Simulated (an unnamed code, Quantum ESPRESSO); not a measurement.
# Band offsets of the CuI/GaSb(110) superlattice, 5 + 5 layers, a = 6.027 Å, part 4 of 8

How do the band edges meet in the CuI/GaSb(110) superlattice, 5 + 5 layers, a = 6.027 Å?

Quantum ESPRESSO 7.5; plane-wave DFT, LDA, GBRV ultrasoft pseudopotentials; cross-check by the unnamed code with PAW datasets.

So far. Step 3 (Ground state of bulk CuI): The run needed 19 iterations to bring the estimated error under 1e-07 Ry.

### Step 7. Self-consistent run of bulk GaSb

System of this step: GaSb, zinc blende at a = 6.027 Å. Symmetry: F-43m, No. 216, cubic system. Conventional cell: a = 6.027 Å, b = 6.027 Å, c = 6.027 Å, α = 90.00°, β = 90.00°, γ = 90.00°. Nearest to Ga lie 4 Sb at 2.61 Å. Nearest to Sb lie 4 Ga at 2.61 Å. Farther neighbours are not listed.

File b.in:

```
&control
  prefix = 'b'
  outdir = './out'
  pseudo_dir = './pseudo'
  calculation = 'scf'
  tprnfor = .true.
/
&system
  ibrav = 0
  nat = 4
  ntyp = 2
  ecutwfc = 40
  ecutrho = 200
  occupations = 'smearing'
  smearing = 'fd'
  degauss = 0.002
/
&electrons
  conv_thr = 1e-07
  mixing_beta = 0.5
  electron_maxstep = 120
/
ATOMIC_SPECIES
  Ga  69.7230  ga_lda_v1.4.uspp.F.UPF
  Sb  121.7600  sb_lda_v1.4.uspp.F.UPF
CELL_PARAMETERS angstrom
  6.02700000000000 0.00000000000000 0.00000000000000
  0.00000000000000 4.26173257021132 0.00000000000000
  0.00000000000000 0.00000000000000 4.26173257021132
ATOMIC_POSITIONS crystal
  Ga  0.000000000000 0.000000000000 0.000000000000
  Sb  0.250000000000 0.500000000000 0.000000000000
  Ga  0.500000000000 0.500000000000 0.500000000000
  Sb  0.750000000000 0.000000000000 0.500000000000
K_POINTS automatic
  6 8 8 0 0 0
```

Command:

```
$ OMP_NUM_THREADS=1 mpirun -n 4 pw.x -nk 4 -in b.in > b.out
```

Log:

```text
[banner, memory and clock lines left out]
Program PWSCF v.7.5 starts

          URL

     Found identity + ( -0.5000 -0.5000 -0.5000) symmetry
     This is a supercell, fractional translations are disabled
     Message from routine setup:
     using ibrav=0 with symmetry is DISCOURAGED, use correct ibrav instead

     G-vector sticks info

     bravais-lattice index     =            0
     lattice parameter (alat)  =      11.3894  a.u.
     unit-cell volume          =     738.7035 (a.u.)^3
     number of atoms/cell      =            4
     number of atomic types    =            2
     number of electrons       =        68.00
     number of Kohn-Sham states=           41
     kinetic-energy cutoff     =      40.0000  Ry
     charge density cutoff     =     200.0000  Ry
     scf convergence threshold =      1.0E-07
     mixing beta               =       0.5000
     number of iterations used =            8  plain     mixing
     Exchange-correlation=  SLA  PZ   NOGX NOGC
                           (   1   1   0   0   0   0   0)

     celldm(1)=  11.389379  celldm(2)=   0.000000  celldm(3)=   0.000000
     celldm(4)=   0.000000  celldm(5)=   0.000000  celldm(6)=   0.000000

     crystal axes: (cart. coord. in units of alat)
               a(1) = (   1.000000   0.000000   0.000000 )
               a(2) = (   0.000000   0.707107   0.000000 )
               a(3) = (   0.000000   0.000000   0.707107 )

     reciprocal axes: (cart. coord. in units 2 pi/alat)
               b(1) = (  1.000000  0.000000  0.000000 )
               b(2) = (  0.000000  1.414214  0.000000 )
               b(3) = (  0.000000  0.000000  1.414214 )

     PseudoPot. # 1 for Ga read from file:
     ./pseudo/ga_lda_v1.4.uspp.F.UPF
     Pseudo is Ultrasoft + core correction, Zval = 19.0
     Generated by new atomic code, or converted to UPF format
     Using radial grid of  871 points,  6 beta functions with:
                l(1) =   0
                l(2) =   0
                l(3) =   1
                l(4) =   1
                l(5) =   2
                l(6) =   2
     Q(r) pseudized with  8 coefficients,  rinner =    1.250   1.250   1.250
                                                       1.250   1.250

     PseudoPot. # 2 for Sb read from file:
     ./pseudo/sb_lda_v1.4.uspp.F.UPF
     Pseudo is Ultrasoft + core correction, Zval = 15.0
     Generated by new atomic code, or converted to UPF format
     Using radial grid of  891 points,  6 beta functions with:
                l(1) =   0
                l(2) =   0
                l(3) =   1
                l(4) =   1
                l(5) =   2
                l(6) =   2
     Q(r) pseudized with  8 coefficients,  rinner =    1.350   1.350   1.350
                                                       1.350   1.350

     atomic species   valence    mass     pseudopotential
     Ga               19.00    69.72300     Ga( 1.00)
     Sb               15.00   121.76000     Sb( 1.00)

      8 Sym. Ops. (no inversion) found

   Cartesian axes

     site n.     atom                  positions (alat units)
         1        Ga     tau(   1) = (   0.0000000   0.0000000   0.0000000  )
         2        Sb     tau(   2) = (   0.2500000   0.3535534   0.0000000  )
         3        Ga     tau(   3) = (   0.5000000   0.3535534   0.3535534  )
         4        Sb     tau(   4) = (   0.7500000   0.0000000   0.3535534  )

     number of k points=    60  Fermi-Dirac smearing, width (Ry)=  0.0020
                       cart. coord. in units 2pi/alat
        k(    1) = (   0.0000000   0.0000000   0.0000000), wk =   0.0052083
        k(    2) = (   0.0000000   0.0000000   0.1767767), wk =   0.0208333
        k(    3) = (   0.0000000   0.0000000   0.3535534), wk =   0.0208333
        k(    4) = (   0.0000000   0.0000000   0.5303301), wk =   0.0208333
        k(    5) = (   0.0000000   0.0000000  -0.7071068), wk =   0.0104167
        k(    6) = (   0.0000000   0.1767767   0.1767767), wk =   0.0208333
        k(    7) = (   0.0000000   0.1767767   0.3535534), wk =   0.0416667
        k(    8) = (   0.0000000   0.1767767   0.5303301), wk =   0.0416667
        k(    9) = (   0.0000000   0.1767767  -0.7071068), wk =   0.0208333
        k(   10) = (   0.0000000   0.3535534   0.3535534), wk =   0.0208333
        k(   11) = (   0.0000000   0.3535534   0.5303301), wk =   0.0416667
        k(   12) = (   0.0000000   0.3535534  -0.7071068), wk =   0.0208333
        k(   13) = (   0.0000000   0.5303301   0.5303301), wk =   0.0208333
        k(   14) = (   0.0000000   0.5303301  -0.7071068), wk =   0.0208333
        k(   15) = (   0.0000000  -0.7071068  -0.7071068), wk =   0.0052083
        k(   16) = (   0.1666667   0.0000000   0.0000000), wk =   0.0104167
        k(   17) = (   0.1666667   0.0000000   0.1767767), wk =   0.0416667
        k(   18) = (   0.1666667   0.0000000   0.3535534), wk =   0.0416667
        k(   19) = (   0.1666667   0.0000000   0.5303301), wk =   0.0416667
        k(   20) = (   0.1666667   0.0000000  -0.7071068), wk =   0.0208333
        k(   21) = (   0.1666667   0.1767767   0.1767767), wk =   0.0416667
        k(   22) = (   0.1666667   0.1767767   0.3535534), wk =   0.0833333
        k(   23) = (   0.1666667   0.1767767   0.5303301), wk =   0.0833333
        k(   24) = (   0.1666667   0.1767767  -0.7071068), wk =   0.0416667
        k(   25) = (   0.1666667   0.3535534   0.3535534), wk =   0.0416667
        k(   26) = (   0.1666667   0.3535534   0.5303301), wk =   0.0833333
        k(   27) = (   0.1666667   0.3535534  -0.7071068), wk =   0.0416667
        k(   28) = (   0.1666667   0.5303301   0.5303301), wk =   0.0416667
        k(   29) = (   0.1666667   0.5303301  -0.7071068), wk =   0.0416667
        k(   30) = (   0.1666667  -0.7071068  -0.7071068), wk =   0.0104167
        k(   31) = (   0.3333333   0.0000000   0.0000000), wk =   0.0104167
        k(   32) = (   0.3333333   0.0000000   0.1767767), wk =   0.0416667
        k(   33) = (   0.3333333   0.0000000   0.3535534), wk =   0.0416667
        k(   34) = (   0.3333333   0.0000000   0.5303301), wk =   0.0416667
        k(   35) = (   0.3333333   0.0000000  -0.7071068), wk =   0.0208333
        k(   36) = (   0.3333333   0.1767767   0.1767767), wk =   0.0416667
        k(   37) = (   0.3333333   0.1767767   0.3535534), wk =   0.0833333
        k(   38) = (   0.3333333   0.1767767   0.5303301), wk =   0.0833333
        k(   39) = (   0.3333333   0.1767767  -0.7071068), wk =   0.0416667
        k(   40) = (   0.3333333   0.3535534   0.3535534), wk =   0.0416667
        k(   41) = (   0.3333333   0.3535534   0.5303301), wk =   0.0833333
[...]
14.7788

          k =-0.5000 0.0000 0.0000 (  3174 PWs)   bands (ev):

   -85.7179 -85.7177 -85.7174 -85.7174 -85.7172 -85.7172 -20.1933 -20.1933
   -20.1884 -20.1884 -20.1884 -20.1884 -20.1693 -20.1693 -20.1651 -20.1651
    -6.6063  -6.6061  -6.5615  -6.5615  -6.5613  -6.5613  -6.5258  -6.5256
    -6.5170  -6.5168  -2.4269  -2.4269   4.4002   4.4002   6.7824   6.7824
     6.7824   6.7824   9.7133   9.7133  11.2593  11.2593  14.1947  14.1947
    14.1947

          k =-0.5000 0.0000 0.1768 (  3158 PWs)   bands (ev):

   -85.7178 -85.7176 -85.7174 -85.7172 -85.7172 -85.7170 -20.1927 -20.1927
   -20.1887 -20.1887 -20.1885 -20.1885 -20.1690 -20.1690 -20.1652 -20.1652
    -6.6062  -6.6061  -6.5626  -6.5624  -6.5617  -6.5615  -6.5248  -6.5246
    -6.5173  -6.5171  -2.3321  -2.3321   4.0411   4.0411   6.6068   6.6068
     6.8513   6.8513  10.2040  10.2040  11.4788  11.4788  13.4042  13.4042
    13.8920

          k =-0.5000 0.0000 0.3536 (  3176 PWs)   bands (ev):

   -85.7178 -85.7177 -85.7175 -85.7173 -85.7173 -85.7172 -20.1916 -20.1916
   -20.1890 -20.1890 -20.1886 -20.1886 -20.1683 -20.1683 -20.1655 -20.1655
    -6.6074  -6.6073  -6.5639  -6.5637  -6.5623  -6.5622  -6.5225  -6.5223
    -6.5180  -6.5178  -2.0717  -2.0717   3.1567   3.1567   6.6606   6.6606
     7.0314   7.0314  10.1840  10.1841  11.8794  11.8794  13.2057  13.2057
    13.8430

          k =-0.5000 0.0000 0.5303 (  3142 PWs)   bands (ev):

   -85.7177 -85.7175 -85.7173 -85.7173 -85.7171 -85.7170 -20.1912 -20.1912
   -20.1887 -20.1887 -20.1886 -20.1886 -20.1675 -20.1675 -20.1658 -20.1658
    -6.6101  -6.6100  -6.5636  -6.5635  -6.5630  -6.5628  -6.5202  -6.5200
    -6.5186  -6.5184  -1.7436  -1.7436   2.2909   2.2909   7.0358   7.0358
     7.2365   7.2365   9.4118   9.4118  12.1367  12.1367  12.5666  12.5667
    15.1041

          k =-0.5000 0.0000-0.7071 (  3136 PWs)   bands (ev):

   -85.7177 -85.7174 -85.7173 -85.7172 -85.7170 -85.7170 -20.1914 -20.1914
   -20.1888 -20.1888 -20.1882 -20.1882 -20.1671 -20.1671 -20.1660 -20.1660
    -6.6116  -6.6115  -6.5633  -6.5631  -6.5631  -6.5630  -6.5192  -6.5190
    -6.5188  -6.5186  -1.5742  -1.5742   1.9226   1.9226   7.3307   7.3307
     7.3311   7.3311   8.9329   8.9329  12.3092  12.3092  12.3094  12.3095
    14.8965

          k =-0.5000 0.1768 0.1768 (  3152 PWs)   bands (ev):

   -85.7178 -85.7175 -85.7173 -85.7173 -85.7171 -85.7171 -20.1921 -20.1921
   -20.1888 -20.1888 -20.1885 -20.1885 -20.1687 -20.1687 -20.1654 -20.1654
    -6.6065  -6.6064  -6.5632  -6.5632  -6.5614  -6.5614  -6.5240  -6.5238
    -6.5178  -6.5176  -2.2371  -2.2371   3.8282   3.8282   6.0640   6.0640
     7.1628   7.1628  10.7808  10.7808  11.4697  11.4697  13.0077  13.0077
    13.9171

          k =-0.5000 0.1768 0.3536 (  3164 PWs)   bands (ev):

   -85.7178 -85.7176 -85.7174 -85.7173 -85.7172 -85.7171 -20.1911 -20.1911
   -20.1891 -20.1891 -20.1886 -20.1886 -20.1681 -20.1680 -20.1657 -20.1657
    -6.6085  -6.6084  -6.5632  -6.5631  -6.5615  -6.5614  -6.5222  -6.5220
    -6.5188  -6.5186  -1.9762  -1.9762   3.1222   3.1222   5.8553   5.8553
     7.3348   7.3348  10.5598  10.5598  12.0521  12.0521  13.1231  13.1231
    13.9219

          k =-0.5000 0.1768 0.5303 (  3148 PWs)   bands (ev):

   -85.7177 -85.7175 -85.7173 -85.7172 -85.7172 -85.7170 -20.1911 -20.1911
   -20.1889 -20.1889 -20.1881 -20.1881 -20.1673 -20.1673 -20.1661 -20.1661
    -6.6118  -6.6117  -6.5619  -6.5619  -6.5616  -6.5615  -6.5203  -6.5201
    -6.5196  -6.5194  -1.6464  -1.6464   2.3128   2.3129   6.1156   6.1156
     7.2905   7.2905  10.0212  10.0213  12.2637  12.2637  12.6849  12.6849
    15.3626

          k =-0.5000 0.1768-0.7071 (  3144 PWs)   bands (ev):

   -85.7177 -85.7174 -85.7173 -85.7173 -85.7171 -85.7171 -20.1912 -20.1912
   -20.1889 -20.1889 -20.1877 -20.1877 -20.1669 -20.1669 -20.1662 -20.1662
    -6.6135  -6.6134  -6.5619  -6.5618  -6.5610  -6.5609  -6.5199  -6.5198
    -6.5193  -6.5191  -1.4758  -1.4758   1.9548   1.9549   6.3773   6.3774
     7.1201   7.1201   9.8626   9.8626  12.0477  12.0477  12.7680  12.7680
    15.4352

          k =-0.5000 0.3536 0.3536 (  3128 PWs)   bands (ev):

   -85.7176 -85.7174 -85.7173 -85.7171 -85.7171 -85.7169 -20.1907 -20.1907
   -20.1892 -20.1892 -20.1879 -20.1879 -20.1675 -20.1675 -20.1662 -20.1662
    -6.6119  -6.6119  -6.5607  -6.5606  -6.5601  -6.5599  -6.5214  -6.5212
    -6.5204  -6.5202  -1.7126  -1.7125   2.8520   2.8520   5.1476   5.1476
     7.2518   7.2518  10.5494  10.5494  13.2241  13.2241  13.3076  13.3081
    13.6535

          k =-0.5000 0.3536 0.5303 (  3148 PWs)   bands (ev):

   -85.7176 -85.7175 -85.7174 -85.7173 -85.7172 -85.7171 -20.1910 -20.1910
   -20.1892 -20.1892 -20.1867 -20.1867 -20.1668 -20.1668 -20.1666 -20.1666
    -6.6162  -6.6162  -6.5592  -6.5592  -6.5572  -6.5570  -6.5221  -6.5219
    -6.5202  -6.5200  -1.3766  -1.3766   2.2835   2.2835   5.1142   5.1142
     6.8354   6.8354  10.6400  10.6400  12.4885  12.4885  13.7477  13.7478
    14.7467

          k =-0.5000 0.3536-0.7071 (  3140 PWs)   bands (ev):

   -85.7176 -85.7174 -85.7173 -85.7173 -85.7172 -85.7171 -20.1912 -20.1912
   -20.1892 -20.1892 -20.1861 -20.1861 -20.1668 -20.1668 -20.1665 -20.1665
    -6.6181  -6.6181  -6.5589  -6.5588  -6.5558  -6.5557  -6.5226  -6.5224
    -6.5198  -6.5196  -1.2008  -1.2008   1.9749   1.9749   5.2717   5.2717
     6.5367   6.5368  10.8885  10.8886  11.9318  11.9318  14.0497  14.0498
    15.0901

          k =-0.5000 0.5303 0.5303 (  3152 PWs)   bands (ev):

   -85.7176 -85.7175 -85.7174 -85.7173 -85.7173 -85.7171 -20.1912 -20.1912
   -20.1893 -20.1893 -20.1852 -20.1852 -20.1672 -20.1672 -20.1663 -20.1663
    -6.6209  -6.6209  -6.5568  -6.5568  -6.5526  -6.5525  -6.5241  -6.5240
    -6.5202  -6.5200  -1.0269  -1.0269   2.0237   2.0238   4.7494   4.7494
     6.1725   6.1725  11.1625  11.1626  12.9396  12.9396  13.2174  13.2174
    14.9644

          k =-0.5000 0.5303-0.7071 (  3168 PWs)   bands (ev):

   -85.7176 -85.7175 -85.7175 -85.7174 -85.7173 -85.7173 -20.1914 -20.1914
   -20.1894 -20.1894 -20.1846 -20.1846 -20.1675 -20.1675 -20.1660 -20.1660
    -6.6229  -6.6229  -6.5557  -6.5557  -6.5509  -6.5507  -6.5248  -6.5247
    -6.5202  -6.5200  -0.8396  -0.8395   1.8123   1.8124   4.8189   4.8189
     5.7809   5.7810  11.6877  11.6877  12.3150  12.3151  13.7187  13.7190
    14.1810

          k =-0.5000-0.7071-0.7071 (  3208 PWs)   bands (ev):

   -85.7178 -85.7177 -85.7177 -85.7175 -85.7175 -85.7175 -20.1915 -20.1915
   -20.1894 -20.1894 -20.1840 -20.1840 -20.1677 -20.1677 -20.1658 -20.1658
    -6.6250  -6.6250  -6.5544  -6.5544  -6.5491  -6.5490  -6.5256  -6.5255
    -6.5203  -6.5201  -0.6420  -0.6420   1.6448   1.6449   4.9893   4.9894
     5.2160   5.2160  12.3377  12.3378  12.8419  12.8419  13.0251  13.0251
    13.2892

     the Fermi energy is     8.6426 ev

!    total energy              =   -1199.11838785 Ry
     estimated scf accuracy    <       0.00000004 Ry
     smearing contrib. (-TS)   =      -0.00000926 Ry
     internal energy E=F+TS    =   -1199.11837859 Ry

     The total energy is F=E-TS. E is the sum of the following terms:
     one-electron contribution =    -983.09350729 Ry
     hartree contribution      =     518.38356164 Ry
     xc contribution           =    -182.34451778 Ry
     ewald contribution        =    -552.06391515 Ry

     convergence has been achieved in  11 iterations

     Forces acting on atoms (cartesian axes, Ry/au):

     atom    1 type  1   force =     0.00000000    0.00000000    0.00000000
     atom    2 type  2   force =    -0.00001902    0.00000000    0.00000000
     atom    3 type  1   force =     0.00000000    0.00000000    0.00000000
     atom    4 type  2   force =     0.00001902    0.00000000    0.00000000

     Total force =     0.000027     Total SCF correction =     0.000045
     SCF correction compared to forces is large: reduce conv_thr to get better values

     XML data file, charge density, pseudopotentials, collected wavefunctions

```

Hardware: 4 MPI ranks of Arm Neoverse V1, shared host.

Read from the output:

```
free energy             : -16314.8368 eV
energy at zero smearing : -16314.8367 eV
Fermi energy            : 8.643 eV
```

(Part 4 of 8 ends here.)

[Logs are printed without paths, hosts, clocks, repeated set-up lines and the standing remarks that a program may print on its own settings, such as how far it seeks lower states.]

[Hosts, paths, dates, database ids (printed as entryN), source tags and the programs' standing remarks are cut or masked in the printed files.]

[Maps of the electrostatic potential energy from the unnamed code leave out the sawtooth potential of an applied field or a dipole correction, so their vacuum need not be flat; planar profiles and work functions include it.]
